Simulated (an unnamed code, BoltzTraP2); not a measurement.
**KBeBr3 (invented, started as perovskite): deformation potentials from strained cells**

Wanted: volume and shear deformation potentials of KBeBr3 (invented, started as perovskite), with elastic constants from the same runs. The cell was relaxed beforehand at this level; its volume lies 2.4 % over that of the starting entry.

Calculated with the unnamed code; DFT LDA, scalar-relativistic, plane waves, PAW.

### 1. The structure

The structure is cubic, space group Pm-3m (No. 221). Conventional cell: a = 4.858 Å, b = 4.858 Å, c = 4.858 Å, α = 90.00°, β = 90.00°, γ = 90.00°. Nearest to K lie 12 Br at 3.44 Å. Nearest to Be lie 6 Br at 2.43 Å. Nearest to Br lie 2 Be at 2.43 Å and 4 K at 3.44 Å. Farther neighbours and most contacts between anions are not listed.

As a file:

```cif
data_structure
_symmetry_space_group_name_H-M 'Pm-3m'
_symmetry_Int_Tables_number 221
_cell_length_a 4.8583
_cell_length_b 4.8583
_cell_length_c 4.8583
_cell_angle_alpha 90.000
_cell_angle_beta 90.000
_cell_angle_gamma 90.000
_cell_volume 114.67
loop_
_atom_site_label
_atom_site_type_symbol
_atom_site_symmetry_multiplicity
_atom_site_Wyckoff_symbol
_atom_site_fract_x
_atom_site_fract_y
_atom_site_fract_z
_atom_site_occupancy
K1 K 1 a 0.00000 0.00000 0.00000 1
Be1 Be 1 b 0.50000 0.50000 0.50000 1
Br1 Br 3 c 0.50000 0.50000 0.00000 1
```

### 2. Tight relaxation

The runs that follow take small differences, which need a base closer to rest than an ordinary relaxation gives.

Contents of input.yaml:

```yaml
crystal:
  lattice:
    - [4.8582781118, 0.0, 0.0]
    - [0.0, 4.8582781118, 0.0]
    - [0.0, 0.0, 4.8582781118]
  atoms:
    - { symbol: K, position: [0.0, 0.0, 0.0] }
    - { symbol: Be, position: [0.5, 0.5, 0.5] }
    - { symbol: Br, position: [0.5, 0.5, 0.0] }
    - { symbol: Br, position: [0.5, 0.0, 0.5] }
    - { symbol: Br, position: [0.0, 0.5, 0.5] }
kpoints:
  mp_grid: { grid: [6, 6, 6] }
hamiltonian:
  xc: lda
scf:
  occupations: { method: fixed }
output:
  forces: true
  stress: true
  eigenvalues: true
relax:
  adjacent_minimum: "off"
  f_tol: 0.001
  max_steps: 60
  cell: { stress_tol: 0.01 }
```

Started as:

```bash
dft run input.yaml --threads 4 --pin off --max-ram 9216MiB --backend cpu --events-out ev --progress --plain --runs-dir out
```

Numbers of over 12 decimals in the logs are rounded to 6 here.

Log:

```text
Engine: dft, aarch64-unknown-linux-gnu
Pseudopotentials: kind: paw
Pseudopotential: K, paw, valence charge 9, recommended cutoff 420 eV (normal), K.paw
Pseudopotential: Be, paw, valence charge 2, recommended cutoff 420 eV (normal), Be.paw
Pseudopotential: Br, paw, valence charge 7, recommended cutoff 420 eV (normal), Br.paw
Functional definition: SPW92
  exchange = slater_x
  correlation = pw_c
[...]
cell:  # Å, volume = 114.6693 Å³
    - [4.8582781118, 0.0, 0.0]
    - [0.0, 4.8582781118, 0.0]
    - [0.0, 0.0, 4.8582781118]
  atoms:
    - { symbol: K, position: [0.0, 0.0, 0.0] }
    - { symbol: Be, position: [0.5, 0.5, 0.5] }
    - { symbol: Br, position: [0.5, 0.5, 0.0] }
    - { symbol: Br, position: [0.5, 0.0, 0.5] }
    - { symbol: Br, position: [0.0, 0.5, 0.5] }
[key lines of the parts left out:]
SCF converged after 5 iterations
Free energy (F): -9671.442196 eV
Fermi energy:    4.502569 eV
P = ⅓ Tr σ = -0.0021 GPa (-0.021 kbar)
```

Wall time 2 s (4 threads of Arm Neoverse V2, shared host); peak memory 0.39 GiB.

Little changed from the start: no atom moved by 0.005 Å and no cell edge by 0.1 %.

Numbers from this step:

```yaml
free_energy: -9671.4422 eV
pressure: -0.002136 GPa
energy_per_atom: -1934.2884 eV
volume_per_atom: 22.93 Å³
vbm_k: -0.5, -0.5, -0.5
cbm_k: 0, 0, 0
gap_on_the_ground_state_mesh: 1.070 eV
direct_gap_on_the_ground_state_mesh: 1.802 eV
```

### 3. Curvature at the band edges

The curvature is taken from levels at small steps around each extremum, in 13 directions and at two step lengths.

input.yaml, the sections that differ from step 2:

```yaml
scf:
  occupations: { method: gaussian, width: 0.01 }
  n_extra_bands: 11
output:
  eigenvalues: true
  eigenstates:
    kpoints:
      - [0.0, 0.0, 0.0]
      - [0.006185752, 0.0, 0.0]
      - [0.0, 0.006185752, 0.0]
      - [0.0, 0.0, 0.006185752]
      - [0.004373987, 0.004373987, 0.0]
      - [0.004373987, -0.004373987, 0.0]
      - [0.004373987, 0.0, 0.004373987]
      - [0.004373987, 0.0, -0.004373987]
      [... 98 more points cut here ...]
checkpoint:
  read: start.run
  write: ck
  compress: false
  write_wavefunctions: false
  write_every: 100000
# crystal, kpoints, hamiltonian: as in step 2
# relax: removed
```

Log:

```text
[...]
Crystal: 5 atoms, lattice volume = 114.669 Å³
Basis set: ecut = 420 eV, 2205 PW (Γ)
Bands: 27, of which v1, the nominal top of the filled ones, is band 16 counted from 1 (15 counted from 0)
Symmetry: 48 space group operations
[...]
k-points: 20 of 216
[...]
--- Band table (eV; the first three rows and the last of 20) ---
  k-point 0: bands = [... 12 lower, 3.2437, 3.7704, 3.7704, 3.7704, 5.5724, 8.8246, 9.8389, 9.8389, ... 7 higher]
  k-point 1: bands = [... 12 lower, 3.1133, 3.2619, 3.6597, 3.6597, 6.0729, 9.3327, 10.1002, 10.2998, ... 7 higher]
  k-point 2: bands = [... 12 lower, 2.7841, 2.8567, 3.5225, 3.5225, 7.2357, 10.3030, 10.5625, 11.1559, ... 7 higher]
  k-point 19: bands = [... 12 lower, 3.4620, 4.5026, 4.5026, 4.5026, 8.2873, 8.2873, 8.2873, 9.4020, ... 7 higher]
[key lines of the parts left out:]
SCF converged after 2 iterations
Free energy (F): -9671.442196 eV
Fermi energy:    5.037533 eV
```

The job ended after 4.4 s (4 threads; peak memory 0.41 GiB; 17 s of CPU time).

This step gave:

```
gap                             : 1.070 eV
least direct gap at the extrema : 1.802 eV
```

Principal masses from central differences at 0.008 and 0.03 1/Å; none where several bands meet, where no mass tensor could be fitted or where the gap at the point is too small for a parabola. Band extrema:

| band | point | k1 | k2 | k3 | valleys in the zone | degeneracy | E - E_VBM (eV) | direct gap there (eV) | m1 (m_e) | m2 (m_e) | m3 (m_e) | DOS mass of one valley (m_e) | conductivity mass (m_e) | non-parabolicity (1/eV) |
| --- | --- | --- | --- | --- | --- | --- | --- | --- | --- | --- | --- | --- | --- | --- |
| conduction | Γ | 0 | 0 | 0 | 1 | 1 | 1.07 | 1.802 | 0.3 | 0.3 | 0.3 | 0.3 | 0.3 | - |
| valence | R | -0.5 | -0.5 | -0.5 | 1 | 3 | 0 | 3.785 | - | - | - | - | - | - |

The refined gap is 1.070 eV, within a few meV of the value on the ground-state mesh. The valence top is threefold here, which spin–orbit coupling would split.

### 4. Strained cell: uniform, +0.5 %

Uniform scaling of the cell gives the volume potentials and the stiffness against it.

The cell differs from the one that the last finished run ended in (a 4.858 → 4.883 Å, b 4.858 → 4.883 Å, c 4.858 → 4.883 Å).

Contents of input.yaml:

```yaml
crystal:
  lattice:
    - [4.8825695024, 0.0, 0.0]
    - [0.0, 4.8825695024, 0.0]
    - [0.0, 0.0, 4.8825695024]
  atoms:
    - { symbol: K, position: [0.0, 0.0, 0.0] }
    - { symbol: Be, position: [0.5, 0.5, 0.5] }
    - { symbol: Br, position: [0.5, 0.5, 0.0] }
    - { symbol: Br, position: [0.5, 0.0, 0.5] }
    - { symbol: Br, position: [0.0, 0.5, 0.5] }
kpoints:
  mp_grid: { grid: [4, 4, 4] }
hamiltonian:
  xc: lda
scf:
  occupations: { method: gaussian, width: 0.01 }
  n_extra_bands: 9
output:
  forces: true
  stress: true
  eigenvalues: true
  eigenstates: { kpoints: [[0.0, 0.0, 0.0], [0.5, 0.5, 0.5]] }
  write_potential: true
  volumetric_format: npy
```

Log:

```text
[...]
Crystal: 5 atoms, lattice volume = 116.398 Å³
Basis set: ecut = 420 eV, 2301 PW (Γ)
Bands: 25, of which v1, the nominal top of the filled ones, is band 16 counted from 1 (15 counted from 0)
Symmetry: 48 space group operations
[...]
k-points: 10 of 64
[...]
k-point 0: bands = [... 12 lower, 3.0989, 3.6070, 3.6070, 3.6070, 5.3765, 8.6115, 9.7029, 9.7029, ... 5 higher]
  k-point 1: bands = [... 12 lower, 2.8203, 2.8422, 3.4244, 3.4244, 6.3973, 9.6029, 10.2465, 10.6438, ... 5 higher]
  k-point 2: bands = [... 12 lower, 2.4690, 2.6164, 3.3242, 3.3242, 8.4638, 8.9395, 10.6460, 11.6474, ... 5 higher]
  k-point 9: bands = [... 12 lower, 3.2975, 4.3265, 4.3265, 4.3265, 8.1047, 8.1047, 8.1047, 9.2424, ... 5 higher]
[key lines of the parts left out:]
SCF converged after 6 iterations
Free energy (F): -9671.436659 eV
Fermi energy:    4.851523 eV
P = ⅓ Tr σ = -0.6111 GPa (-6.111 kbar)
```

Run time: 0.88 s. Hardware: 4 threads; peak memory 0.35 GiB; 2.8 s of CPU time.

A gap read on the k-mesh alone can miss the band edges.

From the run's Fermi level; bands 1 to 16 are filled. Levels at the listed points:

| k1 | k2 | k3 | band 14 (eV) | band 15 (eV) | band 16 (eV) | band 17 (eV) | band 18 (eV) | band 19 (eV) |
| --- | --- | --- | --- | --- | --- | --- | --- | --- |
| 0 | 0 | 0 | -1.244 | -1.244 | -1.244 | 0.5249 | 3.76 | 4.851 |
| 0.5 | 0.5 | 0.5 | -0.5251 | -0.5251 | -0.5251 | 3.253 | 3.253 | 3.253 |

The pressure is -0.61 GPa.

### 5. Strained cell: uniform, -0.5 %

The opposite sign, so that central differences cancel the even orders.

The cell differs from the one that the last finished run ended in (a 4.883 → 4.834 Å, b 4.883 → 4.834 Å, c 4.883 → 4.834 Å).

input.yaml, as its differences from that of step 4:

```diff
@@ -2,5 +2,5 @@
   lattice:
-    - [4.8825695024, 0.0, 0.0]
-    - [0.0, 4.8825695024, 0.0]
-    - [0.0, 0.0, 4.8825695024]
+    - [4.8339867212, 0.0, 0.0]
+    - [0.0, 4.8339867212, 0.0]
+    - [0.0, 0.0, 4.8339867212]
   atoms:
```

Log:

```text
[...]
Crystal: 5 atoms, lattice volume = 112.958 Å³
Basis set: ecut = 420 eV, 2205 PW (Γ)
Bands: 25, of which v1, the nominal top of the filled ones, is band 16 counted from 1 (15 counted from 0)
Symmetry: 48 space group operations
[...]
k-points: 10 of 64
[...]
k-point 0: bands = [... 12 lower, 3.3928, 3.9385, 3.9385, 3.9385, 5.7678, 9.0453, 9.9782, 9.9782, ... 5 higher]
  k-point 1: bands = [... 12 lower, 3.0984, 3.1158, 3.7420, 3.7420, 6.7790, 10.0491, 10.5724, 10.9601, ... 5 higher]
  k-point 2: bands = [... 12 lower, 2.7319, 2.8740, 3.6321, 3.6321, 8.9247, 9.2784, 11.0472, 11.9477, ... 5 higher]
  k-point 9: bands = [... 12 lower, 3.6311, 4.6841, 4.6841, 4.6841, 8.4709, 8.4709, 8.4709, 9.5652, ... 5 higher]
[key lines of the parts left out:]
SCF converged after 6 iterations
Free energy (F): -9671.436383 eV
Fermi energy:    5.225980 eV
P = ⅓ Tr σ = 0.6694 GPa (6.694 kbar)
```

Run time: 0.87 s. Hardware: 4 threads; peak memory 0.35 GiB.

From the run's Fermi level; bands 1 to 16 are filled. Levels at the listed points:

| k1 | k2 | k3 | band 14 (eV) | band 15 (eV) | band 16 (eV) | band 17 (eV) | band 18 (eV) | band 19 (eV) |
| --- | --- | --- | --- | --- | --- | --- | --- | --- |
| 0 | 0 | 0 | -1.288 | -1.288 | -1.288 | 0.5418 | 3.819 | 4.752 |
| 0.5 | 0.5 | 0.5 | -0.5419 | -0.5419 | -0.5419 | 3.245 | 3.245 | 3.245 |

The pressure is 0.67 GPa.

The run ends at a pressure of 0.67 GPa.

### 6. Strained cell: along z, +0.5 %

A stretch along z lowers the symmetry: it can split degenerate edges and shift valleys on the z axis against those on x and y.

The cell differs from the one that the last finished run ended in (a 4.834 → 4.858 Å, b 4.834 → 4.858 Å, c 4.834 → 4.883 Å).

input.yaml, as its differences from that of step 5:

```diff
@@ -2,5 +2,5 @@
   lattice:
-    - [4.8339867212, 0.0, 0.0]
-    - [0.0, 4.8339867212, 0.0]
-    - [0.0, 0.0, 4.8339867212]
+    - [4.8582781118, 0.0, 0.0]
+    - [0.0, 4.8582781118, 0.0]
+    - [0.0, 0.0, 4.8825695024]
   atoms:
```

Log:

```text
[...]
Crystal: 5 atoms, lattice volume = 115.243 Å³
Basis set: ecut = 420 eV, 2269 PW (Γ)
Bands: 25, of which v1, the nominal top of the filled ones, is band 16 counted from 1 (15 counted from 0)
Symmetry: 16 space group operations
[...]
k-points: 18 of 64
[...]
k-point 0: bands = [... 12 lower, 3.1972, 3.7120, 3.7120, 3.7242, 5.5061, 8.7531, 9.7840, 9.8035, ... 5 higher]
  k-point 1: bands = [... 12 lower, 2.9162, 2.9347, 3.5324, 3.5324, 6.5172, 9.7507, 10.3463, 10.7265, ... 5 higher]
  k-point 2: bands = [... 12 lower, 2.5681, 2.7082, 3.4320, 3.4320, 8.5721, 9.0411, 10.7810, 11.7527, ... 5 higher]
  k-point 17: bands = [... 12 lower, 3.4119, 4.4373, 4.4373, 4.4573, 8.1883, 8.2438, 8.2438, 9.3487, ... 5 higher]
[key lines of the parts left out:]
SCF converged after 6 iterations
Free energy (F): -9671.439477 eV
Fermi energy:    4.981710 eV
P = ⅓ Tr σ = -0.2033 GPa (-2.033 kbar)
```

Wall time 1.2 s (4 threads); peak memory 0.38 GiB; 4.2 s of CPU time.

From the run's Fermi level; bands 1 to 16 are filled. Levels at the listed points:

| k1 | k2 | k3 | band 14 (eV) | band 15 (eV) | band 16 (eV) | band 17 (eV) | band 18 (eV) | band 19 (eV) |
| --- | --- | --- | --- | --- | --- | --- | --- | --- |
| 0 | 0 | 0 | -1.27 | -1.27 | -1.258 | 0.5244 | 3.771 | 4.802 |
| 0.5 | 0.5 | 0.5 | -0.5444 | -0.5444 | -0.5244 | 3.207 | 3.262 | 3.262 |

At this level the gap is 1.05 eV on the k-mesh of the self-consistent run, which can miss the band edges.

### 7. Strained cell: along z, -0.5 %

The same strain reversed: the difference of the two runs gives the linear term.

The cell differs from the one that the last finished run ended in (c 4.883 → 4.834 Å).

input.yaml, as its differences from that of step 6:

```diff
@@ -4,3 +4,3 @@
     - [0.0, 4.8582781118, 0.0]
-    - [0.0, 0.0, 4.8825695024]
+    - [0.0, 0.0, 4.8339867212]
   atoms:
```

Log:

```text
[...]
Crystal: 5 atoms, lattice volume = 114.096 Å³
Basis set: ecut = 420 eV, 2205 PW (Γ)
Bands: 25, of which v1, the nominal top of the filled ones, is band 16 counted from 1 (15 counted from 0)
Symmetry: 16 space group operations
[...]
k-points: 18 of 64
[...]
k-point 0: bands = [... 12 lower, 3.2969, 3.8182, 3.8308, 3.8308, 5.6366, 8.8977, 9.8756, 9.8954, ... 5 higher]
  k-point 1: bands = [... 12 lower, 3.0001, 3.0210, 3.6311, 3.6311, 6.6577, 9.8977, 10.4682, 10.8755, ... 5 higher]
  k-point 2: bands = [... 12 lower, 2.6303, 2.7799, 3.5215, 3.5215, 8.8152, 9.1759, 10.9083, 11.8403, ... 5 higher]
  k-point 17: bands = [... 12 lower, 3.5233, 4.5498, 4.5698, 4.5698, 8.3283, 8.3283, 8.3855, 9.4563, ... 5 higher]
[key lines of the parts left out:]
SCF converged after 6 iterations
Free energy (F): -9671.439436 eV
Fermi energy:    5.103251 eV
P = ⅓ Tr σ = 0.2232 GPa (2.232 kbar)
```

Elapsed: 1.2 s, on 4 threads; peak memory 0.38 GiB.

From the run's Fermi level; bands 1 to 16 are filled. Levels at the listed points:

| k1 | k2 | k3 | band 14 (eV) | band 15 (eV) | band 16 (eV) | band 17 (eV) | band 18 (eV) | band 19 (eV) |
| --- | --- | --- | --- | --- | --- | --- | --- | --- |
| 0 | 0 | 0 | -1.285 | -1.272 | -1.272 | 0.5334 | 3.795 | 4.772 |
| 0.5 | 0.5 | 0.5 | -0.5535 | -0.5334 | -0.5334 | 3.225 | 3.225 | 3.282 |

The run ends at a pressure of 0.22 GPa.

(Continued in part 2 of 2.)

[Launcher and loader lines and one remark on files are left out of these logs.]

[Logs are printed without paths, hosts, clocks, repeated set-up lines and the standing remarks that a program may print on its own settings, such as how far it seeks lower states.]

[Hosts, paths, dates, database ids (printed as entryN), source tags and the programs' standing remarks are cut or masked in the printed files.]
